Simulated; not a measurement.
Computed results, one entry a study.

### BN (F-43m):Ca_B-H (0), core-level shifts

The cell holds 65 atoms: 31 B, 32 N, 1 Ca and 1 H. Its edges and angles: a = 7.220 Å, b = 7.220 Å, c = 7.220 Å, α = 90.0°, β = 90.0°, γ = 90.0°. It derives from BN (space group F-43m). Nearest the centre at fractional (0.500, 0.500, 0.500): Ca57 at 0.12 Å, N53 at 1.91 Å, N46 at 1.91 Å, N31 at 1.92 Å, N8 at 2.06 Å, B51 at 2.60 Å, B60 at 2.60 Å, B44 at 2.60 Å.

* method: plane-wave PAW DFT, r2SCAN; core-level binding energies by total-energy differences with a full core hole, atom by atom
* program: unnamed code
* settings: cutoff 500 eV, 1×1×1 k-mesh, smearing width 0.01 eV, host energy dense -272.003 eV/atom, host miss at planned k 0.0414025 eV/atom, planned k 1x1x1 Gamma-centred, labelled N_a: 63, B_b: 0, Ca_c: 56, N_d: 52, N_e: 7, B_f: 50, N_g: 39, PAW set soft 2, cell from the host's, relaxed in a run of its own
* cost: 1 run, 3 min in all on 4 threads of Arm Neoverse V2, shared host (the runs of this entry)
* notes: One k-point samples the zone, so gaps and level spacings can miss the band edges. Keep in mind: sampling at the zone centre alone can move energies of charged and open-shell states by tenths of an eV or more in cells of this size; the images are only 7.2 Å apart; r2SCAN makes the gap too small and tends to spread out bound carriers.
* shift of N 1s on N53, 1.9 Å from the centre: -1.78 eV
* shift of B 1s on B51, 2.6 Å from the centre: -0.46 eV
* shift of N 1s on N8, 2.1 Å from the centre: +0.26 eV
* shift of N 1s on N40, 3.0 Å from the centre: +0.03 eV

The largest shift is -1.78 eV, on N53: a lower binding energy, as for an atom that has gained charge or whose hole is screened by the defect's electrons. Total-energy differences hold the final-state screening. The far atom is only some ångströms off, so it stands for the bulk roughly; holes see their images.

[Hosts, paths, dates, database ids (printed as entryN), source tags and the programs' standing remarks are cut or masked in the printed files.]
